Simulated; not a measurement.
# Simulated STM of Pd(110)-(1x3)-F, hollow site, part 3 of 3

Wanted: filled- and empty-state images of Pd(110)-(1x3)-F, hollow site.

Plane-wave DFT, r2SCAN, built-in PAW (the session's first sound run).

So far, work function, upper face (eV): step 2 (relaxation) 5.42.

**3. Band densities for the images (continued)**

Level of this step: plane-wave DFT, r2SCAN, built-in PAW; Tersoff-Hamann images.

Band density in the ca plane at fractional y = 0.500, with atoms of Pd and F within 0.2 Å of it.

Values in units of 1e-1 Å⁻³, 13 rows by 16 columns, each cell a mean:
```
0.0 0.1 0.1 0.1 0.1 0.1 0.2 0.1 0.1 0.0 0.0 0.0 0.0 0.0 0.0 0.0
0.0 0.0 0.4 3.5 0.9 0.6 4.0 0.8 0.0 0.0 0.0 0.0 0.0 0.0 0.0 0.0
0.0 0.0 0.5 4.1 1.1 0.8 4.2 0.7 0.0 0.0 0.0 0.0 0.0 0.0 0.0 0.0
0.0 0.1 0.1 0.2 0.1 0.1 0.2 0.1 0.0 0.0 0.0 0.0 0.0 0.0 0.0 0.0
0.0 0.1 0.1 0.0 0.0 0.0 0.0 0.1 0.1 0.0 0.0 0.0 0.0 0.0 0.0 0.0
0.0 0.0 0.2 1.7 0.5 0.4 1.7 0.3 0.0 0.0 0.0 0.0 0.0 0.0 0.0 0.0
0.0 0.0 0.6 5.4 1.4 1.0 5.9 1.0 0.0 0.0 0.0 0.0 0.0 0.0 0.0 0.0
0.0 0.1 0.1 0.8 0.2 0.2 1.0 0.2 0.0 0.0 0.0 0.0 0.0 0.0 0.0 0.0
0.0 0.1 0.1 0.0 0.1 0.1 0.0 0.1 0.1 0.0 0.0 0.0 0.0 0.0 0.0 0.0
0.0 0.1 0.1 0.6 0.2 0.3 0.7 0.1 0.1 0.0 0.0 0.0 0.0 0.0 0.0 0.0
0.0 0.1 0.9 6.4 1.8 4.0 7.6 0.7 2.6 0.3 0.0 0.0 0.0 0.0 0.0 0.0
0.0 0.1 0.4 2.7 0.7 1.3 3.0 0.2 0.6 0.1 0.0 0.0 0.0 0.0 0.0 0.0
0.0 0.1 0.1 0.1 0.1 0.1 0.1 0.1 0.1 0.0 0.0 0.0 0.0 0.0 0.0 0.0
```
Columns run along c (16.0 Å, from fractional 0.28 to 0.97 of the cell), rows up along a (11.7 Å). Atoms in or near the plane, at fractional coordinates: Pd at (0.43, 0.17), Pd at (0.43, 0.50), Pd at (0.43, 0.83), Pd at (0.54, 0.17), Pd at (0.55, 0.50), Pd at (0.55, 0.84), F at (0.64, 0.17).

Band density in the ca plane at fractional y = 0.500, with atoms of Pd and F within 0.2 Å of it.

Ten steps, logarithmic in the rise over the least value, from '0' (0.0 Å⁻³) to '9' (1.5 Å⁻³), each cell a mean:
```
00112211000011110001111110000000000000000000
00011111233210013432111100000000000000000000
00001124677631146886321000000000000000000000
00000136899851269998531000000000000000000000
00000135899851258997521000000000000000000000
00001113566420135664211100000000000000000000
00011111122111111211111100000000000000000000
00111221100011110001211110000000000000000000
00111211100011110001111110000000000000000000
00011111233210113332111100000000000000000000
00001124677631146775321000000000000000000000
00000136899851269998531000000000000000000000
00001135899851268998521000000000000000000000
00011123466420135664211100000000000000000000
00111111122111111221111110000000000000000000
00112221000011110001111110000000000000000000
00111211100011100001121100000000000000000000
00011111233210123431110000000000000000000000
00011124687631368874103431000000000000000000
00001135899841589996237863100000000000000000
00001135899741489986226752100000000000000000
00011123566520246653101221000000000000000000
00111111122100112211111000000000000000000000
00112221100011100001121110000000000000000000
```
Columns run along c (16.0 Å, from fractional 0.28 to 0.97 of the cell), rows up along a (11.7 Å). Atoms in or near the plane, at fractional coordinates: Pd at (0.43, 0.17), Pd at (0.43, 0.50), Pd at (0.43, 0.83), Pd at (0.54, 0.17), Pd at (0.55, 0.50), Pd at (0.55, 0.84), F at (0.64, 0.17).

By hand: a state at energy E under a flat barrier decays with κ = 0.512 √(barrier in eV) Å⁻¹. For the window at +0.1 V the mean barrier is 5.44 − (+0.05) = 5.39 eV, so κ = 1.19 Å⁻¹ for states at the zone centre; the fit gives 1.33 Å⁻¹. It is larger, as for states with momentum along the surface, which decay faster.

Over the biases and setpoints the corrugation runs from 0.100 to 0.86 Å.

**4. A changed input**

A run with a changed input: it repeats the earlier run that gave the images with kpoints.mp_grid.grid from [6, 22, 1] to [2, 6, 1]; its output block differs too.

File input.yaml:

```yaml
crystal:
  lattice:
    - [11.67, 0.0, 0.0]
    - [0.0, 2.7506453788, 0.0]
    - [0.0, 0.0, 23.0012907576]
  atoms:
    - { symbol: Pd, position: [1.7e-09, 0.0, 0.3695444786] }
    - { symbol: Pd, position: [0.3333333317, 0.0, 0.3695444786] }
    - { symbol: Pd, position: [0.6666666667, 0.0, 0.3695444786] }
    - { symbol: Pd, position: [0.1666666667, 0.5, 0.4293377617] }
    - { symbol: Pd, position: [0.5000000017, 0.5, 0.4293377617] }
    - { symbol: Pd, position: [0.8333333317, 0.5, 0.4293377617] }
    - { symbol: Pd, position: [-0.0049020106, 0.0, 0.4886572773] }
    - { symbol: Pd, position: [0.338235344, 0.0, 0.4886572773] }
    - { symbol: Pd, position: [0.6666666667, 0.0, 0.4904248721] }
    - { symbol: Pd, position: [0.1666666667, 0.5, 0.5441306368] }
    - { symbol: Pd, position: [0.4971221101, 0.5, 0.5549783249] }
    - { symbol: Pd, position: [0.8362112232, 0.5, 0.5549783249] }
    - { symbol: Pd, position: [0.0031496508, 0.0, 0.6086143213] }
    - { symbol: Pd, position: [0.3301836826, 0.0, 0.6086143213] }
    - { symbol: Pd, position: [0.6666666667, 0.0, 0.6072819758] }
    - { symbol: F, position: [0.1666666667, 0.5, 0.6449544404] }
kpoints:
  mp_grid: { grid: [2, 6, 1] }
hamiltonian:
  xc: r2scan
scf:
  occupations: { method: fermi_dirac, width: 0.05 }
  convergence: { dr2_threshold: 1.0e-09 }
  n_extra_bands: 31
efield:
  axis: 3
  dipole_correction: true
  ramp_position: 0.97
  ramp_width: 0.06
output:
  band_densities: [{ e_range: [-0.5, 0] }, { e_range: [0, 0.5] }]
  write_potential: true
  write_density: true
  volumetric_format: npy
basis:
  ecutwfc: "600 eV"
```

The run is started by

```console
$ dft run input.yaml --threads 4 --pin off --max-ram 12288MiB --backend cpu --events-out ev --progress --plain --runs-dir out
```

Numbers of over 12 decimals in the logs are rounded to 6 here.

Log:

```text
[...]
Crystal: 16 atoms, lattice volume = 738.342 Å³
Basis set: ecut = 600 eV, 24703 PW (Γ), exchange–correlation on 384×96×768 points (64 copies of the dense FFT grid, shifted against one another)
Bands: 170, of which v1, the nominal top of the filled ones, is band 139 counted from 1 (138 counted from 0)
Symmetry: 4 space group operations
[...]
k-points: 8 of 12
[...]
SCF iter   1: F=—  HF=-105587.818640 eV  |F-HF|=—  |Δ(HF+E_count)|=         —  Δρ=1.33e-2  dr2=2.18e0  dr2_τ=1.97e-1  ethr=1.77e-3  p=-0.112 e·Å  D=-2.74e-2 V/Å  ΔV_dip=0.63 eV  dr2_dipole=1.84e-1  V_vac-E_F(+/−)=5.53/4.90 eV  ⟨swp⟩=7.6  Hψ=6137  notcnv=0  defer=58
[...]
SCF iter  22: F=-105587.950010 eV  HF=-105587.950010 eV  |F-HF|=9.90e-10  |Δ(HF+E_count)|=  5.24e-10  Δρ=1.55e-7  dr2=6.38e-10  dr2_τ=1.25e-11  ethr=1.00e-12  p=-0.117 e·Å  D=-2.87e-2 V/Å  ΔV_dip=0.66 eV  dr2_dipole=5.90e-16  V_vac-E_F(+/−)=5.44/4.78 eV  ⟨swp⟩=4.9  Hψ=3211  notcnv=0
SCF 1 converged in 22 iterations: F = -105587.950010 eV  dr2 = 6.38e-10
[...]
SCF converged after 22 iterations
[...]
Free energy (F): -105587.950010 eV
[...]
Internal energy: -105587.676110 eV  (E = F + TS)
E sigma→0 (E₀):  -105587.813060 eV
Entropy (-TS):   -0.273900 eV (-17.119 meV/atom)
Fermi energy:    2.386837 eV
Dipole field:    D = -0.028712 V/Å  (p = -0.117157 e·Å, saw-weighted, corrected)
Work function:   Φ+ = 5.4385 eV   Φ− = 4.7781 eV
[...]
--- Band table (eV; the first three rows and the last of 8) ---
  k-point 0: bands = [... 135 lower, 2.1610, 2.1684, 2.2261, 2.2787, 2.2916, 2.3442, 2.3601, 2.4802, ... 27 higher]
  k-point 1: bands = [... 135 lower, 1.9926, 2.0997, 2.1057, 2.2164, 2.2442, 2.3399, 2.3655, 2.6080, ... 27 higher]
  k-point 2: bands = [... 135 lower, 2.1757, 2.2094, 2.2472, 2.4272, 2.5143, 2.5270, 2.6799, 2.8336, ... 27 higher]
  k-point 7: bands = [... 135 lower, 2.5364, 2.5413, 2.5763, 2.5765, 5.0857, 5.2547, 5.2612, 5.3026, ... 27 higher]
--- Band densities, each state counted as filled ---
  window                                       electrons  max residual (eV)  cut levels
  e_range: [-0.5, 0]                           19.166667             1.2e-6           0
  e_range: [0, 0.5]                             7.833333             9.7e-6           0
```

It took 5.3 min on 4 threads of Arm Neoverse N1, shared host; peak memory 5.6 GiB; 21 min of CPU time.

```csv
quantity,this run,earlier run,difference
"work function, upper face (eV)",5.439,5.444,-0.0056
"work function, lower face (eV)",4.778,4.767,0.011
dipole along the normal (e·Å),-0.1172,-0.1202,0.0030
decay constant at -0.5 V (Å⁻¹),1.343,1.346,-0.0023
"corrugation at -0.5 V, setpoint from 3 Å (Å)",0.4297,0.3343,0.095
decay constant at +0.5 V (Å⁻¹),1.324,1.308,0.017
"corrugation at +0.5 V, setpoint from 3 Å (Å)",0.5190,0.3544,0.16
```

What moves beyond 0.01 in its unit (for the dipole 0.5 % and 5e-5 e·Å, for corrugations under 0.1 Å a tenth of their size): corrugation at +0.5 V, setpoint from 3 Å (+0.165 Å), corrugation at -0.5 V, setpoint from 3 Å (+0.0954 Å), dipole along the normal (+0.00301 e·Å), decay constant at +0.5 V (+0.0165 Å⁻¹) and work function, lower face (+0.0114 eV).

The change shows in the results, which are not taken further.

**5. The same run with other settings: crystal.symmetry = {"detect": false}**

Another changed input: it repeats the earlier run that gave the images with crystal.symmetry to detect: false; its output block differs too.

input.yaml: that of step 4 with these lines changed.

```diff
@@ -22,4 +22,5 @@
     - { symbol: F, position: [0.1666666667, 0.5, 0.6449544404] }
+  symmetry: { detect: false }
 kpoints:
-  mp_grid: { grid: [2, 6, 1] }
+  mp_grid: { grid: [6, 22, 1] }
 hamiltonian:
```

Log:

```text
[...]
Crystal: 16 atoms, lattice volume = 738.342 Å³
Basis set: ecut = 600 eV, 24703 PW (Γ), exchange–correlation on 384×96×768 points (64 copies of the dense FFT grid, shifted against one another)
Bands: 170, of which v1, the nominal top of the filled ones, is band 139 counted from 1 (138 counted from 0)
Symmetry: 1 space group operations
k-points: 68 of 132 (time reversal used)
[...]
SCF iter   1: F=—  HF=-105587.844248 eV  |F-HF|=—  |Δ(HF+E_count)|=         —  Δρ=1.34e-2  dr2=2.13e0  dr2_τ=1.97e-1  ethr=1.77e-3  p=-0.112 e·Å  D=-2.74e-2 V/Å  ΔV_dip=0.63 eV  dr2_dipole=1.34e-1  V_vac-E_F(+/−)=5.53/4.90 eV  ⟨swp⟩=7.5  Hψ=52020  notcnv=0  defer=634
[...]
SCF iter  23: F=-105587.952687 eV  HF=-105587.952687 eV  |F-HF|=1.75e-10  |Δ(HF+E_count)|=  5.24e-10  Δρ=1.42e-7  dr2=4.02e-10  dr2_τ=1.03e-11  ethr=1.00e-12  p=-0.120 e·Å  D=-2.94e-2 V/Å  ΔV_dip=0.68 eV  dr2_dipole=6.08e-13  V_vac-E_F(+/−)=5.44/4.77 eV  ⟨swp⟩=1.1  Hψ=22319  notcnv=0
SCF 1 converged in 23 iterations: F = -105587.952687 eV  dr2 = 4.02e-10
[...]
SCF converged after 23 iterations
[...]
Free energy (F): -105587.952687 eV
[...]
Internal energy: -105587.661096 eV  (E = F + TS)
E sigma→0 (E₀):  -105587.806892 eV
Entropy (-TS):   -0.291592 eV (-18.224 meV/atom)
Fermi energy:    2.392049 eV
Dipole field:    D = -0.029449 V/Å  (p = -0.120164 e·Å, saw-weighted, corrected)
Work function:   Φ+ = 5.4441 eV   Φ− = 4.7667 eV
[...]
--- Band table (eV; the first three rows and the last of 68) ---
  k-point 0: bands = [... 135 lower, 2.1662, 2.1737, 2.2259, 2.2790, 2.2932, 2.3500, 2.3656, 2.4896, ... 27 higher]
  k-point 1: bands = [... 135 lower, 2.1225, 2.1389, 2.1911, 2.3049, 2.3289, 2.3656, 2.3787, 2.4339, ... 27 higher]
  k-point 2: bands = [... 135 lower, 2.0988, 2.1887, 2.2348, 2.2769, 2.2818, 2.3285, 2.3551, 2.4670, ... 27 higher]
  k-point 67: bands = [... 135 lower, 2.5457, 2.5496, 2.5692, 2.5859, 5.0879, 5.2542, 5.2547, 5.3055, ... 27 higher]
--- Band densities, each state counted as filled ---
  window                                       electrons  max residual (eV)  cut levels
  e_range: [-0.5, 0]                           20.015152             1.2e-6           0
  e_range: [0, 0.5]                             7.378788             1.4e-5           0
```

It took 47 min on 4 threads; peak memory 11 GiB; 3.1 h of CPU time.

Tip height over the top atom over a1 and a2. Constant current at the density 8.673e-06 e/Å^3, sample bias -0.5 V.

Ten even steps from '_' (2.79 Å) to '@' (3.12 Å):
```
%%%%##########%%%%%%**--..::++##%%##++::..--**%%
%%%%##########%%%%%%**--..::++##%%##++::..--**%%
%%%%%%######%%%%%%%%**--..::++##%%##++::..--**%%
%%%%%%%%%%%%%%%%%%##++--..::==######==::..--++##
%%%%%%%%%%%%%%%%%%##++::..::==**##**==::..::++##
%%%%%%%%%%%%%%%%%%##++::__..==**##**==..__::++##
%%%%%%%%@@%%%%%%%%##++::__..==**##**==..__::++##
##%%%%@@@@@@%%%%####++::__..--******--..__::++##
##%%%%@@@@@@%%%%##**==::__..--++**++--..__::==**
##%%%%@@@@@@%%%%##**==..____--++**++--____..==**
##%%%%@@@@@@%%%%##**==..____--++**++--____..==**
##%%%%@@@@@@%%%%##**==..____--++**++--____..==**
##%%%%@@@@@@%%%%##**==..____--++**++--____..==**
##%%%%@@@@@@%%%%##**==..____--++**++--____..==**
##%%%%@@@@@@%%%%##**==::__..--++**++--..__::==**
##%%%%@@@@@@%%%%####++::__..--******--..__::++##
%%%%%%%%@@%%%%%%%%##++::__..==**##**==..__::++##
%%%%%%%%%%%%%%%%%%##++::__..==**##**==..__::++##
%%%%%%%%%%%%%%%%%%##++::..::==**##**==::..::++##
%%%%%%%%%%%%%%%%%%##++--..::==######==::..--++##
%%%%%%######%%%%%%%%**--..::++##%%##++::..--**%%
%%%%##########%%%%%%**--..::++##%%##++::..--**%%
%%%%##########%%%%%%**--..::++##%%##++::..--**%%
%%%%##########%%%%%%**--..::++##%%##++::..--**%%
```
Columns: a1 from 0 to 0.958; rows upwards: a2 from 0 to 0.958.

Tip height over the top atom over a1 and a2. Constant current at the density 3.088e-06 e/Å^3, sample bias +0.5 V.

Values in Å, 12 rows by 16 columns, each cell a mean:
```
2.87 2.88 2.97 2.97 2.88 2.87 2.93 2.97 3.03 3.11 3.17 3.17 3.11 3.03 2.97 2.93
2.86 2.90 2.99 2.99 2.90 2.86 2.92 2.96 3.03 3.10 3.16 3.16 3.10 3.03 2.96 2.92
2.86 2.92 3.03 3.03 2.92 2.86 2.90 2.95 3.02 3.09 3.15 3.15 3.09 3.02 2.95 2.90
2.85 2.93 3.06 3.06 2.93 2.85 2.88 2.94 3.01 3.08 3.13 3.13 3.08 3.01 2.94 2.89
2.85 2.95 3.09 3.09 2.95 2.85 2.87 2.93 3.00 3.07 3.12 3.12 3.07 3.00 2.93 2.87
2.84 2.96 3.10 3.10 2.96 2.84 2.86 2.92 3.00 3.06 3.12 3.12 3.06 3.00 2.92 2.86
2.85 2.95 3.09 3.09 2.95 2.84 2.87 2.92 3.00 3.07 3.12 3.12 3.07 3.00 2.92 2.87
2.85 2.94 3.07 3.07 2.94 2.85 2.88 2.93 3.01 3.07 3.13 3.13 3.07 3.01 2.93 2.88
2.86 2.93 3.05 3.05 2.93 2.86 2.89 2.94 3.01 3.08 3.14 3.14 3.08 3.01 2.94 2.89
2.86 2.91 3.01 3.01 2.91 2.86 2.91 2.96 3.02 3.09 3.15 3.15 3.09 3.02 2.96 2.91
2.87 2.89 2.98 2.98 2.89 2.87 2.92 2.97 3.03 3.10 3.16 3.16 3.10 3.03 2.97 2.92
2.87 2.88 2.96 2.96 2.88 2.87 2.93 2.97 3.03 3.11 3.17 3.17 3.11 3.03 2.97 2.93
```
Columns: a1 from 0 to 0.958; rows upwards: a2 from 0 to 0.958.

```csv
quantity,this run,earlier run,difference
"work function, upper face (eV)",5.444,5.444,-5.8e-7
"work function, lower face (eV)",4.767,4.767,-2.7e-6
dipole along the normal (e·Å),-0.1202,-0.1202,-3.7e-7
decay constant at -0.5 V (Å⁻¹),1.346,1.346,-8.3e-8
"corrugation at -0.5 V, setpoint from 3 Å (Å)",0.3343,0.3343,1.6e-7
decay constant at +0.5 V (Å⁻¹),1.308,1.308,4.2e-6
"corrugation at +0.5 V, setpoint from 3 Å (Å)",0.3544,0.3544,2.1e-7
```

Nothing in the table moves by 0.01 in its unit (for the dipole 0.5 % and 5e-5 e·Å).

**6. Outcome**

```json
{
  "work function": "5.44 eV",
  "filled states, sample bias -0.1 V, setpoint the mean density at 3 Å": "corrugation 0.43 Å, highest over F",
  "filled states, sample bias -0.1 V, setpoint the mean density at 5 Å": "corrugation 0.24 Å, highest over F",
  "filled states, sample bias -0.5 V, setpoint the mean density at 3 Å": "corrugation 0.33 Å, highest over F",
  "filled states, sample bias -0.5 V, setpoint the mean density at 5 Å": "corrugation 0.19 Å, highest over F",
  "filled states, sample bias -1 V, setpoint the mean density at 3 Å": "corrugation 0.23 Å, highest over Pd",
  "filled states, sample bias -1 V, setpoint the mean density at 5 Å": "corrugation 0.10 Å, highest over Pd",
  "empty states, sample bias +0.1 V, setpoint the mean density at 3 Å": "corrugation 0.31 Å, highest over F",
  "empty states, sample bias +0.1 V, setpoint the mean density at 5 Å": "corrugation 0.100 Å, highest over F",
  "empty states, sample bias +0.5 V, setpoint the mean density at 3 Å": "corrugation 0.35 Å, highest over Pd",
  "empty states, sample bias +0.5 V, setpoint the mean density at 5 Å": "corrugation 0.36 Å, highest over Pd",
  "empty states, sample bias +1 V, setpoint the mean density at 3 Å": "corrugation 0.86 Å, highest over Pd",
  "empty states, sample bias +1 V, setpoint the mean density at 5 Å": "corrugation 0.76 Å, highest over Pd"
}
```

The bright spots lie over F or, by bias and height, over Pd in the filled states and over F or, by bias and height, over Pd in the empty states, with corrugations from 0.100 to 0.86 Å. Between 3 and 5 Å the density falls as exp(−2κz) with κ from 1.15 to 1.35 Å⁻¹, so the current drops by a factor of 9.9 to 15 per ångström. Windows of 0.1 eV or less hold few states of the mesh, so their images are sensitive to sampling. The Tersoff-Hamann model takes an s-wave tip and leaves out forces between tip and sample. The in-plane cell was held at the value typed in, not relaxed. Spin-orbit coupling is left out, which matters for the bands of elements this heavy.

[Logs are printed without paths, hosts, clocks, repeated set-up lines and the standing remarks that a program may print on its own settings, such as how far it seeks lower states.]

[Hosts, paths, dates, database ids (printed as entryN), source tags and the programs' standing remarks are cut or masked in the printed files.]
